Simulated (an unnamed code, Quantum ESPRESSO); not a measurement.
# Quantum ESPRESSO and the unnamed code on the carriers of CdF2 (invented, CdI2 type)

Wanted: the same band-edge quantities of CdF2 (invented, CdI2 type) from two programs at one cell.

Program: Quantum ESPRESSO 7.5 and the unnamed code. Level of theory: DFT PBE, scalar-relativistic, plane waves, GBRV ultrasoft pseudopotentials, in the first sound run; inputs show where later runs differ. Results are calculated unless marked as measured.

## Step 1: The structure

It takes space group P-3m1 (No. 164, trigonal). Conventional cell: a = 3.547 Å, b = 3.547 Å, c = 4.636 Å, α = 90.00°, β = 90.00°, γ = 120.00°. Cd has 6 F at 2.28 Å nearest. Nearest to F lie 3 Cd at 2.28 Å. Farther neighbours and most contacts between anions are not listed.

## Step 2: Ground state, Quantum ESPRESSO

The self-consistent density of the unstrained cell, on which its band runs build.

The input, scf.in:

```
&control
   calculation = 'scf'
   prefix = 'x'
   outdir = './tmp'
   pseudo_dir = './pseudo'
   tprnfor = .true.
   tstress = .true.
/
&system
   ibrav = 0
   nat = 3
   ntyp = 2
   ecutwfc = 45.0
   ecutrho = 270.0
   occupations = 'fixed'
   nbnd = 15
/
&electrons
   conv_thr = 1.0d-12
   mixing_beta = 0.7
   electron_maxstep = 100
/
ATOMIC_SPECIES
 Cd    112.4140  Cd.upf
 F      18.9984  F.upf
CELL_PARAMETERS angstrom
     3.546731474    0.000000000    0.000000000
    -1.773365737    3.071559557    0.000000000
     0.000000000    0.000000000    4.636120192
ATOMIC_POSITIONS crystal
 Cd     0.000000000   0.000000000   0.000000000
 F      0.333333333   0.666666667   0.216182014
 F      0.666666667   0.333333333   0.783817986
K_POINTS automatic
 9 9 4 0 0 0
```

Started as:

```console
> OMP_NUM_THREADS=1 mpirun -n 4 pw.x -nk 4 -in scf.in > scf.out
```

Log:

```text
Program PWSCF v.7.5

     This program is part of the open-source Quantum ESPRESSO suite
     for quantum simulation of materials; please cite
         "P. Giannozzi et al., J. Phys.:Condens. Matter 21 395502 (2009);
         "P. Giannozzi et al., J. Phys.:Condens. Matter 29 465901 (2017);
         "P. Giannozzi et al., J. Chem. Phys. 152 154105 (2020);
     in publications or presentations arising from this work. More details at

     Message from routine setup:
     using ibrav=0 with symmetry is DISCOURAGED, use correct ibrav instead

     G-vector sticks info
     --------------------
     sticks:   dense  smooth     PW     G-vecs:    dense   smooth      PW
     Sum         847     559    163                25539    13867    2367

     Using Slab Decomposition

     bravais-lattice index     =            0
     lattice parameter (alat)  =       6.7024  a.u.
     unit-cell volume          =     340.8306 (a.u.)^3
     number of atoms/cell      =            3
     number of atomic types    =            2
     number of electrons       =        26.00
     number of Kohn-Sham states=           15
     kinetic-energy cutoff     =      45.0000  Ry
     charge density cutoff     =     270.0000  Ry
     scf convergence threshold =      1.0E-12
     mixing beta               =       0.7000
     number of iterations used =            8  plain     mixing
     Exchange-correlation=  SLA  PW   PBX  PBC
                           (   1   4   3   4   0   0   0)

     celldm(1)=   6.702351  celldm(2)=   0.000000  celldm(3)=   0.000000
     celldm(4)=   0.000000  celldm(5)=   0.000000  celldm(6)=   0.000000

     crystal axes: (cart. coord. in units of alat)
               a(1) = (   1.000000   0.000000   0.000000 )
               a(2) = (  -0.500000   0.866025   0.000000 )
               a(3) = (   0.000000   0.000000   1.307153 )

     reciprocal axes: (cart. coord. in units 2 pi/alat)
               b(1) = (  1.000000  0.577350 -0.000000 )
               b(2) = (  0.000000  1.154701  0.000000 )
               b(3) = (  0.000000 -0.000000  0.765021 )

     PseudoPot. # 1 for Cd read from file:
     ./pseudo/Cd.upf
     Pseudo is Ultrasoft + core correction, Zval = 12.0
     Using radial grid of  889 points,  6 beta functions with:
                l(1) =   0
                l(2) =   0
                l(3) =   1
                l(4) =   1
                l(5) =   2
                l(6) =   2
     Q(r) pseudized with  6 coefficients,  rinner =    1.000   1.000   1.000
                                                       1.000   1.000

     PseudoPot. # 2 for F  read from file:
     ./pseudo/F.upf
     Pseudo is Ultrasoft, Zval =  7.0
     Using radial grid of  799 points,  4 beta functions with:
                l(1) =   0
                l(2) =   0
                l(3) =   1
                l(4) =   1
     Q(r) pseudized with  8 coefficients,  rinner =    0.950   0.950   0.950

     atomic species   valence    mass     pseudopotential
     Cd               12.00   112.41400     Cd( 1.00)
     F                 7.00    18.99840     F ( 1.00)

     12 Sym. Ops., with inversion, found

   Cartesian axes

     site n.     atom                  positions (alat units)
         1        Cd     tau(   1) = (   0.0000000   0.0000000   0.0000000  )
         2        F      tau(   2) = (  -0.0000000   0.5773503   0.2825829  )
         3        F      tau(   3) = (   0.5000000   0.2886751   1.0245699  )

     number of k points=    43
                       cart. coord. in units 2pi/alat
        k(    1) = (   0.0000000   0.0000000   0.0000000), wk =   0.0061728
        k(    2) = (   0.0000000   0.0000000   0.1912554), wk =   0.0123457
        k(    3) = (   0.0000000   0.0000000  -0.3825107), wk =   0.0061728
        k(    4) = (   0.0000000   0.1283001   0.0000000), wk =   0.0370370
        k(    5) = (   0.0000000   0.1283001   0.1912554), wk =   0.0370370
        k(    6) = (   0.0000000   0.1283001  -0.3825107), wk =   0.0370370
        k(    7) = (   0.0000000   0.2566001   0.0000000), wk =   0.0370370
        k(    8) = (   0.0000000   0.2566001   0.1912554), wk =   0.0370370
        k(    9) = (   0.0000000   0.2566001  -0.3825107), wk =   0.0370370
        k(   10) = (   0.0000000   0.3849002   0.0000000), wk =   0.0370370
        k(   11) = (   0.0000000   0.3849002   0.1912554), wk =   0.0370370
        k(   12) = (   0.0000000   0.3849002  -0.3825107), wk =   0.0370370
        k(   13) = (   0.0000000   0.5132002   0.0000000), wk =   0.0370370
        k(   14) = (   0.0000000   0.5132002   0.1912554), wk =   0.0370370
        k(   15) = (   0.0000000   0.5132002  -0.3825107), wk =   0.0370370
        k(   16) = (   0.1111111   0.1924501   0.0000000), wk =   0.0370370
[...]
k(   36) = (   0.3333333   0.5773503  -0.3825107), wk =   0.0123457
        k(   37) = (   0.0000000   0.1283001  -0.1912554), wk =   0.0370370
        k(   38) = (   0.0000000   0.2566001  -0.1912554), wk =   0.0370370
        k(   39) = (   0.0000000   0.3849002  -0.1912554), wk =   0.0370370
        k(   40) = (   0.0000000   0.5132002  -0.1912554), wk =   0.0370370
        k(   41) = (  -0.1111111   0.3207501  -0.1912554), wk =   0.0740741
        k(   42) = (  -0.1111111   0.4490502  -0.1912554), wk =   0.0740741
        k(   43) = (  -0.2222222   0.5132002  -0.1912554), wk =   0.0740741

     Dense  grid:    25539 G-vectors     FFT dimensions: (  36,  36,  45)

     Smooth grid:    13867 G-vectors     FFT dimensions: (  30,  30,  40)

     Initial potential from superposition of free atoms

     starting charge      25.5000, renormalised to      26.0000

     negative rho (up, down):  2.192E-02 0.000E+00
     Starting wfcs are   17 randomized atomic wfcs

     per-process dynamical memory:    25.2 Mb

     Self-consistent Calculation

     iteration #  1     ecut=    45.00 Ry     beta= 0.70
     Davidson diagonalization with overlap
     ethr =  1.00E-02,  avg # of iterations =  2.0

     Threshold (ethr) on eigenvalues was too large:
     Diagonalizing with lowered threshold

     Davidson diagonalization with overlap
     ethr =  5.11E-04,  avg # of iterations =  1.0

     negative rho (up, down):  2.202E-02 0.000E+00

     total energy              =    -212.05381604 Ry
     estimated scf accuracy    <       0.12781319 Ry

     iteration #  2     ecut=    45.00 Ry     beta= 0.70
     Davidson diagonalization with overlap
     ethr =  4.92E-04,  avg # of iterations =  2.3

     negative rho (up, down):  2.231E-02 0.000E+00

     total energy              =    -212.07435203 Ry
     estimated scf accuracy    <       0.15019650 Ry

[...]
k = 0.0000 0.0000 0.0000 (  1729 PWs)   bands (ev):

   -18.5715 -18.0641  -3.7800  -3.7800  -3.4345  -2.8040  -2.8040   0.0144
     0.4950   0.4950   1.1298   1.6199   1.6199   4.9344  10.8067

          k = 0.0000 0.0000 0.1913 (  1735 PWs)   bands (ev):

   -18.5433 -18.0939  -3.7768  -3.7768  -3.3786  -2.8069  -2.8069   0.0496
     0.4679   0.4679   0.8205   1.6502   1.6502   5.5165   9.7221

          k = 0.0000 0.0000-0.3825 (  1734 PWs)   bands (ev):

   -18.5108 -18.1280  -3.7737  -3.7737  -3.3198  -2.8096  -2.8096   0.1328
     0.4420   0.4420   0.4941   1.6794   1.6794   6.2747   8.6566

          k = 0.0000 0.1283 0.0000 (  1725 PWs)   bands (ev):

   -18.5455 -18.0761  -3.7240  -3.7044  -3.3799  -2.8423  -2.8199  -0.1597
     0.4137   0.4425   1.1215   1.5016   1.6049   5.3285  11.1091

          k = 0.0000 0.1283 0.1913 (  1733 PWs)   bands (ev):

   -18.5189 -18.1038  -3.7252  -3.7076  -3.3286  -2.8464  -2.8217  -0.1838
     0.4505   0.4560   0.9054   1.4956   1.5939   5.8487   9.9734

          k = 0.0000 0.1283-0.3825 (  1734 PWs)   bands (ev):

   -18.4878 -18.1361  -3.7196  -3.7107  -3.2779  -2.8499  -2.8260  -0.1767
     0.4138   0.5401   0.6166   1.4995   1.6407   6.5421   8.9002

          k = 0.0000 0.2566 0.0000 (  1720 PWs)   bands (ev):

   -18.4766 -18.1090  -3.5886  -3.5135  -3.2334  -2.9318  -2.8345  -0.5246
     0.2349   0.2599   0.9443   1.3452   1.5997   6.3036  11.9055

          k = 0.0000 0.2566 0.1913 (  1744 PWs)   bands (ev):

   -18.4551 -18.1305  -3.5964  -3.5416  -3.2006  -2.9273  -2.8343  -0.5772
     0.3139   0.4120   0.9753   1.0962   1.5487   6.6975  10.6314

          k = 0.0000 0.2566-0.3825 (  1738 PWs)   bands (ev):

   -18.4276 -18.1583  -3.5916  -3.5422  -3.1845  -2.9241  -2.8398  -0.5610
     0.2902   0.3876   0.8053   1.1916   1.5775   7.2506   9.5232

          k = 0.0000 0.3849 0.0000 (  1734 PWs)   bands (ev):

   -18.3879 -18.1557  -3.4689  -3.3959  -3.0040  -2.9486  -2.7727  -0.7973
    -0.0941  -0.0293   0.6276   1.3408   1.6344   7.5155  12.1020

          k = 0.0000 0.3849 0.1913 (  1736 PWs)   bands (ev):

   -18.3745 -18.1680  -3.4832  -3.4387  -3.0240  -2.9075  -2.7704  -0.8312
    -0.0010   0.0401   0.7920   1.1176   1.5700   7.7679  11.4436

          k = 0.0000 0.3849-0.3825 (  1730 PWs)   bands (ev):

   -18.3522 -18.1896  -3.4850  -3.4421  -3.0310  -2.8887  -2.7736  -0.7880
    -0.1806   0.0543   0.8606   1.1779   1.5612   8.1737  10.2859

          k = 0.0000 0.5132 0.0000 (  1748 PWs)   bands (ev):

   -18.3079 -18.2076  -3.4414  -3.4270  -2.9035  -2.7248  -2.6576  -0.9024
    -0.4527  -0.2688   0.4618   1.3523   1.6712   8.6180  10.9428

          k = 0.0000 0.5132 0.1913 (  1736 PWs)   bands (ev):

   -18.3018 -18.2120  -3.4778  -3.4419  -2.8823  -2.7226  -2.6570  -0.9177
    -0.5110  -0.2046   0.6313   1.2874   1.6143   8.7320  11.2269

          k = 0.0000 0.5132-0.3825 (  1742 PWs)   bands (ev):

   -18.2860 -18.2265  -3.5023  -3.4519  -2.8431  -2.7249  -2.6579  -0.8548
    -0.7189  -0.1578   0.7779   1.3018   1.5742   8.9684  10.7850

          k = 0.1111 0.1925 0.0000 (  1733 PWs)   bands (ev):

   -18.4982 -18.0985  -3.6287  -3.5624  -3.2858  -2.9026  -2.8406  -0.4366
     0.3053   0.3133   1.0574   1.4107   1.5221   6.0083  11.6608

          k = 0.1111 0.1925 0.1913 (  1742 PWs)   bands (ev):

[...]
k = 0.1111 0.1925-0.3825 (  1732 PWs)   bands (ev):

[...]
k = 0.1111 0.3208 0.0000 (  1731 PWs)   bands (ev):

[...]
k = 0.1111 0.3208 0.1913 (  1735 PWs)   bands (ev):

[...]
k = 0.1111 0.3208-0.3825 (  1726 PWs)   bands (ev):

[...]
k = 0.1111 0.4491 0.0000 (  1737 PWs)   bands (ev):

[...]
k = 0.1111 0.4491 0.1913 (  1736 PWs)   bands (ev):

[...]
k = 0.1111 0.4491-0.3825 (  1744 PWs)   bands (ev):

[...]
k = 0.1111 0.5774 0.0000 (  1750 PWs)   bands (ev):

[...]
k = 0.1111 0.5774 0.1913 (  1743 PWs)   bands (ev):

[...]
k = 0.1111 0.5774-0.3825 (  1750 PWs)   bands (ev):

[...]
k = 0.2222 0.3849 0.0000 (  1733 PWs)   bands (ev):

[...]
k = 0.2222 0.3849 0.1913 (  1734 PWs)   bands (ev):

[...]
k = 0.2222 0.3849-0.3825 (  1736 PWs)   bands (ev):

[...]
k = 0.2222 0.5132 0.0000 (  1754 PWs)   bands (ev):

[...]
k = 0.2222 0.5132 0.1913 (  1743 PWs)   bands (ev):

[...]
k = 0.2222 0.5132-0.3825 (  1740 PWs)   bands (ev):

[...]
k = 0.3333 0.5774 0.0000 (  1773 PWs)   bands (ev):

[...]
k = 0.3333 0.5774 0.1913 (  1740 PWs)   bands (ev):

[...]
k = 0.3333 0.5774-0.3825 (  1734 PWs)   bands (ev):

   -18.2458 -18.2458  -3.2422  -3.2422  -2.8559  -2.8559  -2.8045  -1.1802
    -0.2191  -0.2191   0.0325   1.5116   1.5116   9.5673  11.6535

          k = 0.0000 0.1283-0.1913 (  1733 PWs)   bands (ev):

   -18.5186 -18.1042  -3.7184  -3.7091  -3.3295  -2.8458  -2.8243  -0.1529
     0.4013   0.4203   0.9168   1.4854   1.6507   5.8450   9.9674

          k = 0.0000 0.2566-0.1913 (  1744 PWs)   bands (ev):

   -18.4529 -18.1330  -3.5837  -3.5170  -3.2118  -2.9314  -2.8401  -0.5060
     0.2067   0.2382   0.8415   1.3699   1.6266   6.6928  10.5755

          k = 0.0000 0.3849-0.1913 (  1736 PWs)   bands (ev):

   -18.3686 -18.1744  -3.4706  -3.3995  -3.0166  -2.9242  -2.7761  -0.7494
    -0.2538  -0.0157   0.6582   1.4149   1.6264   7.7954  11.1899

          k = 0.0000 0.5132-0.1913 (  1736 PWs)   bands (ev):

   -18.2942 -18.2198  -3.4664  -3.4372  -2.8658  -2.7264  -2.6586  -0.8702
    -0.6323  -0.2243   0.5771   1.4020   1.6336   8.7855  11.0023

          k =-0.1111 0.3208-0.1913 (  1735 PWs)   bands (ev):

   -18.4001 -18.1569  -3.4934  -3.3696  -3.1383  -2.9723  -2.8085  -0.7435
    -0.0388   0.1968   0.7592   1.2987   1.5727   7.4008  11.0811

          k =-0.1111 0.4491-0.1913 (  1736 PWs)   bands (ev):

   -18.3217 -18.1991  -3.4261  -3.3546  -2.9190  -2.8928  -2.7126  -0.9282
    -0.4426  -0.0564   0.5850   1.3633   1.5758   8.4666  11.4199

          k =-0.2222 0.5132-0.1913 (  1743 PWs)   bands (ev):

   -18.2779 -18.2230  -3.3385  -3.2389  -2.9323  -2.8484  -2.7205  -1.1804
    -0.3606  -0.0593   0.3962   1.3104   1.4806   9.1113  11.8594

     highest occupied, lowest unoccupied level (ev):     1.6794    4.9344

!    total energy              =    -212.10522957 Ry
     estimated scf accuracy    <          8.7E-14 Ry

     The total energy is the sum of the following terms:
     one-electron contribution =     -98.05026457 Ry
     hartree contribution      =      68.26454336 Ry
     xc contribution           =     -58.17112983 Ry
     ewald contribution        =    -124.14837853 Ry

     convergence has been achieved in  11 iterations

     negative rho (up, down):  2.247E-02 0.000E+00

     Forces acting on atoms (cartesian axes, Ry/au):

     atom    1 type  1   force =     0.00000000    0.00000000    0.00000000
     atom    2 type  2   force =     0.00000000   -0.00000000    0.00000368
     atom    3 type  2   force =    -0.00000000   -0.00000000   -0.00000368

     Total force =     0.000005     Total SCF correction =     0.000000

     Computing stress (Cartesian axis) and pressure

     negative rho (up, down):  2.247E-02 0.000E+00
          total   stress  (Ry/bohr**3)                   (kbar)     P=        6.21
   0.00005200  -0.00000000   0.00000000            7.65       -0.00        0.00
   0.00000000   0.00005200  -0.00000000            0.00        7.65       -0.00
   0.00000000   0.00000000   0.00002261            0.00        0.00        3.33

     Writing all to output data dir ./tmp/x.save/ :
     XML data file, charge density, pseudopotentials, collected wavefunctions

   JOB DONE.
```

Wall time 6.2 s (4 MPI ranks of Arm Neoverse V2, shared host); peak memory 0.09 GiB.

A gap read on the k-mesh alone can miss the band edges.

Numbers from this step:

```
free energy                  : -2885.8387 eV
energy per atom              : -961.9462 eV
volume per atom              : 16.84 Å³
pressure                     : 0.621 GPa
gap on the ground-state mesh : 3.255 eV
```

At this level the gap is 3.25 eV on the k-mesh of the self-consistent run, which can miss the band edges.

(Continued in part 2 of 4.)

[Launcher and loader lines and one remark on files are left out of these logs.]

[Logs are printed without paths, hosts, clocks, repeated set-up lines and the standing remarks that a program may print on its own settings, such as how far it seeks lower states.]

[Hosts, paths, dates, database ids (printed as entryN), source tags and the programs' standing remarks are cut or masked in the printed files.]
